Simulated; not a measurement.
Computed results, one entry a study.

## Structural relaxation of random rock-salt alloy of NbC and TiC (64 atoms)

The cell holds 64 atoms: 20 Ti, 32 C and 12 Nb. Cell: a = 8.659 Å, b = 8.661 Å, c = 8.658 Å, α = 90.0°, β = 90.0°, γ = 90.0°. It derives from NbC (rock-salt) and TiC, repeated 2×2×2. rock-salt NbC, 2 x 2 x 2 conventional cells, 20 of 32 Nb sites given to Ti at random (x = 0.625), lattice by Vegard's rule (a = 4.381 A), displaced by a Gaussian of 0.02 A; then relaxed.

```
method                          : Kohn-Sham DFT, LDA, PAW (set soft_2), plane waves
program                         : unnamed code
settings of one run             : cutoff 420 eV, 2×2×2 k-mesh, Gaussian occupations, smearing width 0.025 eV
cost                            : 2 runs, 19 min in all on 4 threads of Arm Neoverse N1, shared host (the runs of this entry)
notes                           : The host structure and its lattice constant were typed by rule, without a check against the phase diagram.
energy change in the relaxation : -24.38 meV/atom
r.m.s. displacement             : 0.044 Å
largest displacement            : 0.092 Å
free energy per atom            : -1721.0367 eV/atom
density                         : 6.283 g/cm³
pressure                        : 0.0005054 GPa
r.m.s. force component          : 0.00524 eV/Å
wall time of the 2 DFT runs     : 19 min
```

Relaxation lowers the energy by 24.4 meV/atom and moves atoms by 0.044 Å r.m.s. Displacements are taken in the final cell, so they leave out its strain. By the final cutoffs no bond was broken or made. The cell shrank by 3.5 % in volume.

[Logs are printed without paths, hosts, clocks, repeated set-up lines and the standing remarks that a program may print on its own settings, such as how far it seeks lower states.]

[Hosts, paths, dates, database ids (printed as entryN), source tags and the programs' standing remarks are cut or masked in the printed files.]
